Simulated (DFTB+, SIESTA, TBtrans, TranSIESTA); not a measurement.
# Green-function transport: tolanedithiolate between two C chains (relaxed at zero bias, lead layers held), part 2 of 5

Aim: how much does the transmission of tolanedithiolate between two C chains (relaxed at zero bias, lead layers held) hang on the level of theory, and what does each level cost? The current runs along the third cell vector; the first and last atoms are layers of the leads.

SIESTA 5.4.2, TranSIESTA 5.4.2, TBtrans 5.4.2, DFTB+ 25.1 with libNEGF and DFTB+ 25.1; PBE, numerical atomic orbitals (DZP), PseudoDojo norm-conserving files converted to PSML; other levels are named step by step (the session's first sound run).

So far. Step 2 (Relaxing the channel): The path lists 10 of the run's 27 geometries, picked evenly, with step numbers rebuilt afterwards that can be off by one. From the first geometry to the last the energy changes by -1.57 eV. Step 3 (The electrode): SIESTA lists orbital radii in bohr. The longest on the lead's atoms, 5.44 bohr, is 2.88 Å, so two such orbitals overlap up to 5.75 Å; the nearest atoms of layers two apart are 8.96 Å apart.

## (4) Self-consistent junction, 0 V

This step: PBE, numerical atomic orbitals (DZP), PseudoDojo norm-conserving files converted to PSML; open system by non-equilibrium Green functions (TranSIESTA 5.4.2).

System of this step: tolanedithiolate between two C chains as built, then relaxed. The cell holds 40 atoms: 30 C, 2 S and 8 H. Its edges and angles: a = 11.603 Å, b = 12.444 Å, c = 34.735 Å, α = 90.0°, β = 90.0°, γ = 90.0°. Regions: left electrode layer, 6 atoms (6 C); scattering region, 28 atoms (18 C, 2 S and 8 H); right electrode layer, 6 atoms (6 C). Vacuum lies along a and b. The structure's axis is c.

Now the junction itself. A periodic cycle gives a start, then the density is found from Green functions with open boundaries, summed on a complex contour that starts below the deepest valence shell.

DEV.fdf reads:

```
SystemLabel DEV
NumberOfAtoms 40
NumberOfSpecies 3
%block ChemicalSpeciesLabel
  1 6 C
  2 16 S
  3 1 H
%endblock ChemicalSpeciesLabel
LatticeConstant 1.0 Ang
%block LatticeVectors
  11.602831 0.000000 0.000000
  0.000000 12.444446 0.000000
  0.000000 0.000000 34.734549
%endblock LatticeVectors
AtomicCoordinatesFormat Ang
%block AtomicCoordinatesAndAtomicSpecies
  5.801416 6.222223 0.640000 1
  5.801416 6.222223 1.920000 1
  5.801416 6.222223 3.200000 1
  5.801416 6.222223 4.480000 1
  5.801416 6.222223 5.760000 1
  5.801416 6.222223 7.040000 1
  5.737197 6.065369 8.363747 1
  5.700056 5.917696 9.648187 1
  4.821878 5.037143 10.766266 2
  7.437960 5.831402 12.353727 3
  5.305384 5.300731 12.468972 1
  3.232684 4.751024 12.913222 3
  6.579682 5.600469 13.017801 1
  4.228756 4.985182 13.345381 1
  6.753005 5.591319 14.420076 1
  4.407482 4.971185 14.738790 1
  7.747249 5.817036 14.855626 3
  5.677643 5.282553 15.310389 1
  3.553939 4.727797 15.402054 3
  5.854970 5.299377 16.743465 1
  5.985726 5.335059 17.983887 1
  6.144117 5.353662 19.419236 1
  6.775280 3.254220 19.550773 3
  5.569267 7.450181 19.651068 3
  6.567883 4.183599 20.117068 1
  5.882050 6.531424 20.187008 1
  6.710394 4.198042 21.514900 1
  6.031412 6.552401 21.591969 1
  7.032493 3.279073 22.048832 3
  5.838702 7.488566 22.155113 3
  6.443114 5.374710 22.269300 1
  6.916206 5.137130 23.981040 2
  6.013243 6.013512 25.084124 1
  5.926628 6.122893 26.369491 1
  5.801416 6.222223 27.694549 1
  5.801416 6.222223 28.974549 1
  5.801416 6.222223 30.254549 1
  5.801416 6.222223 31.534549 1
  5.801416 6.222223 32.814549 1
  5.801416 6.222223 34.094549 1
%endblock AtomicCoordinatesAndAtomicSpecies
XC.Functional GGA
XC.Authors PBE
PAO.BasisSize DZP
PAO.EnergyShift 0.01 Ry
PAO.SplitNorm 0.15
Mesh.Cutoff 250 Ry
ElectronicTemperature 300 K
Spin non-polarized
MaxSCFIterations 200
SCF.MustConverge true
SCF.DM.Tolerance 0.002
SCF.H.Tolerance 0.03 eV
TS.SCF.DM.Tolerance 0.0001
TS.SCF.H.Tolerance 2.205e-04 Ry
SCF.Mixer.Method Pulay
SCF.Mixer.Weight 0.1
SCF.Mixer.History 10
WriteMullikenPop 1
%block kgrid.MonkhorstPack
  1 0 0 0.0
  0 1 0 0.0
  0 0 5 0.0
%endblock kgrid.MonkhorstPack
%block TS.Elecs
  Left
  Right
%endblock TS.Elecs
%block TS.Elec.Left
  HS ELEC.TSHS
  DM-init bulk
  chemical-potential Left
  semi-inf-direction -A3
  electrode-position 1
  bulk true
  Eta 0.0001 eV
  Out-of-core true
  tbt.Out-of-core false
%endblock TS.Elec.Left
%block TS.Elec.Right
  HS ELEC.TSHS
  DM-init bulk
  chemical-potential Right
  semi-inf-direction +A3
  electrode-position end -1
  bulk true
  Eta 0.0001 eV
  Out-of-core true
  tbt.Out-of-core false
%endblock TS.Elec.Right
%block TS.ChemPots
  Left
  Right
%endblock TS.ChemPots
%block TS.ChemPot.Left
  mu V/2
  contour.eq
    begin
      C-Left
      T-Left
    end
%endblock TS.ChemPot.Left
%block TS.Contour.C-Left
  part circle
  from -40.0 eV + V/2 to -10 kT + V/2
  points 25
  method g-legendre
%endblock TS.Contour.C-Left
%block TS.Contour.T-Left
  part tail
  from prev to inf
  points 10
  method g-fermi
%endblock TS.Contour.T-Left
%block TS.ChemPot.Right
  mu -V/2
  contour.eq
    begin
      C-Right
      T-Right
    end
%endblock TS.ChemPot.Right
%block TS.Contour.C-Right
  part circle
  from -40.0 eV - V/2 to -10 kT - V/2
  points 25
  method g-legendre
%endblock TS.Contour.C-Right
%block TS.Contour.T-Right
  part tail
  from prev to inf
  points 10
  method g-fermi
%endblock TS.Contour.T-Right
TS.Elecs.Neglect.Principal true
TS.Contours.Eq.Pole 2.5 eV
%block TS.Contours.nEq
  neq
%endblock TS.Contours.nEq
%block TS.Contour.nEq.neq
  part line
  from -|V|/2 - 5 kT to |V|/2 + 5 kT
  delta 0.02 eV
  method mid-rule
%endblock TS.Contour.nEq.neq
SaveElectrostaticPotential true
DM.UseSaveDM true
SolutionMethod transiesta
TS.Voltage 0 eV
TS.SCF.dQ.Converge false
TS.Contours.nEq.Eta 0.005 eV
```

Started as:

```bash
OMP_NUM_THREADS=1 mpirun -n 2 siesta DEV.fdf > dzp.scf0.out
```

Log:

```text
[set-up: chosen lines alone; mixer, timer, moment and ruler lines and repeats of a warning are left out throughout]
                           *  WELCOME TO SIESTA  *
reinit: Reading from file DEV.fdf
reinit: System Label: DEV
# WARNING: This information might be incomplete!
siesta: System type = chain
initatomlists: Number of atoms, orbitals, and projectors:     40   456   316
redata: Spin configuration                          = none
redata: Mesh Cutoff                                 =   250.0000 Ry
redata: Max. number of SCF Iter                     =      200
Total number of electrons:   140.000000
siesta: k-grid: Number of k-points = 3
ts: Voltage                                         =    0.0000 Volts
ts: Electronic temperature                          =  300.000000 K
ts: Solution method                                 =    BTD
ts:           >> Electrodes <<
ts: >> Left
ts:   Semi-infinite direction for electrode         = negative wrt. E3
ts:   Chemical shift                                =    0.000000 eV
ts:   Electronic temperature                        =  300.000000 K
ts:   Bulk H, S in electrode region                 =    T
ts: >> Right
ts:   Semi-infinite direction for electrode         = positive wrt. E3
ts:   Chemical shift                                =    0.000000 eV
ts:   Electronic temperature                        =  300.000000 K
ts:   Bulk H, S in electrode region                 =    T
ts:            >> Residual contour <<
ts:    Number of poles                              =   16
ts:          >> Equilibrium contour <<
 Left principal cell is perfect!
 Right principal cell is perfect!
Attempting to read DM, EDM from TSDE file... Failed...
Attempting to read DM from file... Failed...
transiesta: Initialization run using siesta
InitMesh: MESH = 120 x 120 x 360 = 5184000
InitMesh: Mesh cutoff (required, used) =   250.000   256.988 Ry
[...]
iscf     Eharris(eV)        E_KS(eV)     FreeEng(eV)     dDmax    Ef(eV) dHmax(eV)
   scf:    1    -5599.695920    -5592.803070    -5592.803071  1.940282 -5.720891 13.538255
   scf:    2    -5610.730157    -5605.026679    -5605.026679  0.173064 -5.795685  4.632086
   scf:    3    -5607.639885    -5606.394374    -5606.394375  0.025132 -5.657282  4.079164
   scf:    4    -5609.965988    -5608.793031    -5608.793031  0.069845 -5.019779  1.406865
   scf:    5    -5609.164692    -5609.024277    -5609.024277  0.027812 -4.747929  0.959042
   scf:    6    -5609.120261    -5609.106723    -5609.106723  0.018095 -4.613689  0.411365
   scf:    7    -5609.117798    -5609.116521    -5609.116521  0.004990 -4.620305  0.117626
   scf:    8    -5609.121183    -5609.119210    -5609.119210  0.001213 -4.615705  0.082697
   scf:    9    -5609.120152    -5609.119750    -5609.119750  0.000583 -4.613993  0.043036
   scf:   10    -5609.120348    -5609.120121    -5609.120121  0.001096 -4.619943  0.033611
   scf:   11    -5609.120458    -5609.120307    -5609.120307  0.000695 -4.621856  0.016620
SCF Convergence by DM+H criterion
max |DM_out - DM_in|         :     0.0006947148
max |H_out - H_in|      (eV) :     0.0166201843
SCF cycle converged after 11 iterations
[...]
*  WELCOME TO TRANSIESTA  *
[...]
transiesta: Initializing bulk DM in electrodes.
[...]
transiesta: Charge distribution, target =    140.00000
Total charge                  [Q]  :    139.75567
Device                        [D]  :     90.28015
Left                          [E1] :    22.36469
Left                 / device [C1] :     1.55541
Right                         [E2] :    22.36469
Right                / device [C2] :     1.55542
Other                         [O]  :      1.63531
Excess charge                [dQ]  : -2.44333E-01
ts-q:         D        E1        C1        E2        C2         dQ
ts-q:    99.176    22.365   -11.077    22.365    -7.610 -0.131E+02
[...]
iscf     Eharris(eV)        E_KS(eV)     FreeEng(eV)     dDmax    Ef(eV) dHmax(eV)
ts-scf:    1    -5133.855550    -6222.163233    -6222.163233 27.214298 -4.621856 79.387608
ts-q:    97.745    22.365     1.549    22.365     1.545  0.720E+01
ts-scf:    2    -6333.268237    -6775.417763    -6775.417763 26.190355 -4.621856 54.662788
ts-q:    95.022    22.365     1.553    22.365     1.526  0.447E+01
ts-scf:    3    -6871.135785    -6830.946629    -6830.946629  2.782127 -4.621856 34.016931
ts-q:    93.763    22.365     1.528    22.365     1.525  0.318E+01
ts-scf:    4    -6857.387296    -6846.094608    -6846.094608  1.615949 -4.621856 25.098161
ts-q:    92.293    22.365     1.538    22.365     1.591  0.179E+01
ts-scf:    5    -6850.069710    -6850.782476    -6850.782476  2.085404 -4.621856 14.200151
ts-q:    91.976    22.365     1.554    22.365     1.610  0.150E+01
ts-scf:    6    -6849.269840    -6850.128579    -6850.128579  0.377147 -4.621856 11.949767
[... further lines left out ...]
ts-q:    90.434    22.365     1.524    22.365     1.534 -0.144E+00
ts-scf:   24    -6835.133463    -6835.697145    -6835.697145  0.045952 -4.621856  0.025358
ts-q:    90.436    22.365     1.525    22.365     1.535 -0.140E+00
ts-scf:   25    -6835.806618    -6835.751476    -6835.751476  0.005559 -4.621856  0.055262
ts-q:    90.431    22.365     1.520    22.365     1.535 -0.150E+00
ts-scf:   26    -6835.457084    -6835.605811    -6835.605811  0.010064 -4.621856  0.079364
ts-q:    90.434    22.365     1.524    22.365     1.535 -0.142E+00
ts-scf:   27    -6835.848905    -6835.726484    -6835.726484  0.006860 -4.621856  0.016718
ts-q:    90.433    22.365     1.523    22.365     1.535 -0.144E+00
ts-scf:   28    -6835.661900    -6835.694457    -6835.694457  0.002465 -4.621856  0.016719
ts-q:    90.433    22.365     1.524    22.365     1.535 -0.143E+00
ts-scf:   29    -6835.722842    -6835.708522    -6835.708522  0.001200 -4.621856  0.003678
ts-q:    90.433    22.365     1.524    22.365     1.535 -0.143E+00
ts-scf:   30    -6835.706308    -6835.707444    -6835.707444  0.001761 -4.621856  0.003790
ts-q:    90.433    22.365     1.524    22.365     1.535 -0.143E+00
ts-scf:   31    -6835.711162    -6835.709287    -6835.709287  0.000124 -4.621856  0.001660
ts-q:    90.433    22.365     1.524    22.365     1.535 -0.143E+00
ts-scf:   32    -6835.710653    -6835.709969    -6835.709969  0.000157 -4.621856  0.000360
ts-q:    90.433    22.365     1.524    22.365     1.535 -0.143E+00
ts-scf:   33    -6835.710487    -6835.710233    -6835.710233  0.000336 -4.621856  0.000479
ts-q:    90.433    22.365     1.524    22.365     1.535 -0.143E+00
ts-scf:   34    -6835.711568    -6835.710898    -6835.710898  0.000130 -4.621856  0.000160
ts-q:    90.433    22.365     1.524    22.365     1.535 -0.143E+00
ts-scf:   35    -6835.711206    -6835.711052    -6835.711052  0.000021 -4.621856  0.000143
SCF Convergence by DM+H criterion
max |DM_out - DM_in|         :     0.0000209487
max |H_out - H_in|      (eV) :     0.0001429600
     Q(TS) - Q(dev)          :    -0.1431853478
SCF cycle converged after 35 iterations
[...]
siesta: E_KS(eV) =            -5607.8729
[...]
Max    2.064629    constrained
[...]
Max    2.064629    constrained
[...]
transiesta: Charge distribution, target =    140.00000
Total charge                  [Q]  :    139.85681
Device                        [D]  :     90.43318
Left                          [E1] :    22.36469
Left                 / device [C1] :     1.52386
Right                         [E2] :    22.36469
Right                / device [C2] :     1.53509
Other                         [O]  :      1.63531
Excess charge                [dQ]  : -1.43185E-01
[...]
siesta: Final energy (eV):
siesta:  Band Struct. =   -1801.760378
siesta:       Kinetic =    3607.761003
siesta:       Hartree =   10441.258685
siesta:         Edftu =       0.000000
siesta:       Eso     =       0.000000
siesta:    Ext. field =       0.000000
siesta:         Exch. =   -1800.154262
siesta:         Corr. =    -165.581846
siesta:     Bulk bias =       0.000000
siesta:   Exch.-corr. =   -1965.736108
siesta:  Ion-electron =  -24159.444752
siesta:       Ion-ion =    6468.288313
siesta:       Ekinion =       0.000000
siesta: D3 dispersion =       0.000000
siesta:         Total =   -5607.872860
ts:         E-dN  =       0.000000
ts:     Band Stru =   -1207.424449
ts:       Kinetic =    2317.418376
ts:      Ion-elec =  -24096.940317
ts:         Total =   -6835.711052
siesta:         Fermi =      -4.621856
[...]
WARNING: BASIS_ENTHALPY and BASIS_HARRIS_ENTHALPY files are deprecated. They will be removed in future releases.
[...]
dhscf: Vacuum level (max, mean) =   -0.029153   -0.293642 eV
[...]
Job completed
Job completed
```

Elapsed: 3.5 min, on 2 MPI ranks of Intel Xeon Platinum 8259CL at 2.50GHz (Skylake/Cascade Lake), shared host; peak memory 1.1 GiB.

Numbers from this step:

| Item | Value |
| --- | --- |
| orbitals | 456 |
| excess charge of the open region | -0.143 e |

The open region is not held to a fixed charge; it ends 0.14 electron under neutrality, which is much: levels can be shifted.

## (5) Transmission at zero bias, case PBE, DZP

This step: PBE, numerical atomic orbitals (DZP), PseudoDojo norm-conserving files converted to PSML; open system by non-equilibrium Green functions (TBtrans 5.4.2).

With the Hamiltonian fixed, the transmission follows on an energy grid along the real axis; no further self-consistency is needed.

TBT.fdf reads:

```
TS.Voltage 0 eV
%block TBT.k
  1 0 0 0.0
  0 1 0 0.0
  0 0 1 0.0
%endblock TBT.k
%block TBT.Contour.line
  from -2.0125 eV to 2.0125 eV
  delta 0.025 eV
  method mid-rule
%endblock TBT.Contour.line
TBT.T.Bulk true
TBT.DOS.Gf true
TBT.T.Eig 3
TBT.Elecs.Eta 0.0001 eV
TBT.DOS.A true
TBT.Current.Orb true
%include DEV.fdf
```

Started as:

```bash
OMP_NUM_THREADS=1 mpirun -n 2 tbtrans TBT.fdf > dzp.tbt0.out
```

Log:

```text
[set-up: chosen lines alone; mixer, timer, moment and ruler lines and repeats of a warning are left out throughout]
                           *  WELCOME TO TBtrans  *
reinit: Reading from file TBT.fdf
reinit: System Label: DEV
tbt: Number of transport k-points = 1
tbt: Electronic temperature (reference)             =  300.0000 K
tbt: No applied bias
tbt:           >> Electrodes <<
tbt: >> Left
tbt:   Chemical shift                               =    0.000000 eV
tbt:   Electronic temperature                       =  300.000000 K
tbt:   Electrode self-energy imaginary Eta          =  0.1000E-03 eV
tbt: >> Right
tbt:   Chemical shift                               =    0.000000 eV
tbt:   Electronic temperature                       =  300.000000 K
tbt:   Electrode self-energy imaginary Eta          =  0.1000E-03 eV
ts:              >> TBtrans contour <<
 Left principal cell is perfect!
 Right principal cell is perfect!
Region (28): [A]-device
  [ 7 -- 34 ]
  [ 1 -- 6 ]
  [ 35 -- 40 ]
Region (4): [TRI] device region
tbt: [memory] sum of electrode and sparse: 3.170 MB
tbt: Estimated file size of DEV.TBT.nc: 28.394 MB
[...]
Currents (ensure entire Fermi function window):
Left -> Right, V [V] / I [A]:  0.00000     V /  0.00000     A
Left -> Right, V [V] / P [W]:  0.00000     V /  0.00000     W
```

Wall time 11 s (2 MPI ranks); peak memory 0.21 GiB.

Numbers from this step:

```yaml
transmission_at_the_fermi_level: 2.88e-5
open_channels_of_the_lead: 2.000
conductance: 2.89e-5 G₀
thermopower: 2.803 μV/K
```

One spin. Transmission against energy, zero at the Fermi level:

```
energy (eV)  transmission
     -2.000       0.00237
     -1.900       0.00423
     -1.800       0.00709
     -1.700       0.00963
     -1.675       0.00985
     -1.600       0.00902
     -1.500       0.00579
     -1.400       0.00300
     -1.300       0.00148
     -1.200        7.6e-4
     -1.100        4.2e-4
     -1.000        2.5e-4
     -0.900        1.6e-4
     -0.800        1.1e-4
     -0.700        8.0e-5
     -0.600        6.2e-5
     -0.500        5.0e-5
     -0.400        4.2e-5
     -0.300        3.6e-5
     -0.200        3.3e-5
     -0.100        3.0e-5
      0.000        2.9e-5
      0.100        2.8e-5
      0.200        2.8e-5
      0.300        2.9e-5
      0.400        3.0e-5
      0.500        3.2e-5
      0.600        3.5e-5
      0.700        3.9e-5
      0.800        4.4e-5
      0.900        5.2e-5
      1.000        6.3e-5
      1.100        7.8e-5
      1.200        1.0e-4
      1.300        1.4e-4
      1.400        1.9e-4
      1.500        3.0e-4
      1.600        5.0e-4
      1.700        9.9e-4
      1.800       0.00248
      1.900       0.00939
      2.000        0.0627
```

Mulliken DOS an atom, one spin over height of the atomic layer and energy from the Fermi level.

Ten even steps from '0' (0.001 states/eV) to '9' (0.532 states/eV), each cell a mean:
```
2212011441211222
1210000110000121
1210000000000121
1210000000000121
1210000000000120
0210000000000120
0210000000000120
0210000000000120
0210000000000120
0310000000000120
0310000000000130
0310000000000130
1320000000000231
1220000000000221
1220000000000221
1230000000000321
1230000010000321
2240000110000422
1241001440000421
0321011881101330
1411011990201131
2311010770100132
```
Columns: height of the atomic layer (Å) from 8.36 to 26.4 (not evenly spaced); rows upwards: energy from the Fermi level (eV) from -2 to 2.

One spin. The open channels of the lead stays at 2.00 for energy from -2 to 2 eV.

One spin; device region. Density of states, device against energy, zero at the Fermi level; read off at these points:

```
energy (eV)  density of states, device (states/eV)
      -2.00                                   2.23
      -1.80                                   2.84
      -1.65                                   3.14
      -1.60                                   3.07
      -1.40                                   2.26
      -1.20                                   1.61
      -1.00                                   1.25
      -0.80                                   1.04
      -0.60                                  0.908
      -0.40                                  0.811
      -0.20                                  0.742
       0.00                                  0.691
       0.20                                  0.655
       0.40                                  0.632
       0.60                                  0.618
       0.80                                  0.615
       1.00                                  0.623
       1.20                                  0.647
       1.40                                  0.701
       1.60                                  0.834
       1.80                                   1.31
       2.00                                   5.10
```

The eigenchannel transmission by energy, zero at the Fermi level:

```
energy (eV)  channel 1  channel 2
     -2.000    0.00235     2.4e-5
     -1.900    0.00421     2.0e-5
     -1.800    0.00708     1.8e-5
     -1.700    0.00962     1.6e-5
     -1.600    0.00901     1.5e-5
     -1.500    0.00578     1.3e-5
     -1.400    0.00299     1.2e-5
     -1.300    0.00147     1.1e-5
     -1.200     7.5e-4     1.1e-5
     -1.100     4.1e-4     9.8e-6
     -1.000     2.4e-4     9.0e-6
     -0.900     1.5e-4     8.4e-6
     -0.800     1.0e-4     7.8e-6
     -0.700     7.3e-5     7.3e-6
     -0.600     5.5e-5     6.8e-6
     -0.500     4.3e-5     6.5e-6
     -0.400     3.6e-5     6.2e-6
     -0.300     3.0e-5     5.9e-6
     -0.200     2.7e-5     5.8e-6
     -0.100     2.5e-5     5.7e-6
      0.000     2.3e-5     5.7e-6
      0.100     2.2e-5     5.7e-6
      0.200     2.2e-5     5.9e-6
      0.300     2.3e-5     6.1e-6
      0.400     2.3e-5     6.4e-6
      0.500     2.5e-5     6.9e-6
      0.600     2.7e-5     7.4e-6
      0.700     3.1e-5     8.2e-6
      0.800     3.5e-5     9.2e-6
      0.900     4.1e-5     1.1e-5
      1.000     5.0e-5     1.2e-5
      1.100     6.3e-5     1.5e-5
      1.200     8.3e-5     1.8e-5
      1.300     1.1e-4     2.2e-5
      1.400     1.7e-4     2.8e-5
      1.500     2.6e-4     3.6e-5
      1.600     4.6e-4     4.9e-5
      1.700     9.2e-4     6.8e-5
      1.800    0.00238     9.6e-5
      1.900    0.00926     1.4e-4
      2.000     0.0626     1.9e-4
```

The conductance is 2.9e-5 G0. The largest eigenchannels at the Fermi level pass 2.3e-5 and 5.7e-6. The thermopower is positive, since T(E) falls through the Fermi level. By hand: With G0 = 2e²/h = 77.48 µS, G = 2.9e-5 × 77.48 µS = 0.00224 µS, a resistance of 447 MΩ. Mott's formula S = −(π²k²T/3e) d ln T/dE has the factor 7.33 µV/K × eV at 300 K; T(−0.05 eV) = 2.94e-5 and T(+0.05 eV) = 2.83e-5 give a slope of -0.377 per eV and S ≈ 2.76 µV/K, against 2.80 from the full integral.

(Part 2 of 5 ends here.)

[Logs are printed without paths, hosts, clocks, repeated set-up lines and the standing remarks that a program may print on its own settings, such as how far it seeks lower states.]

[Hosts, paths, dates, database ids (printed as entryN), source tags and the programs' standing remarks are cut or masked in the printed files.]

[The hand estimate by Mott's formula is printed only where it lies within 25 % of the full integral.]
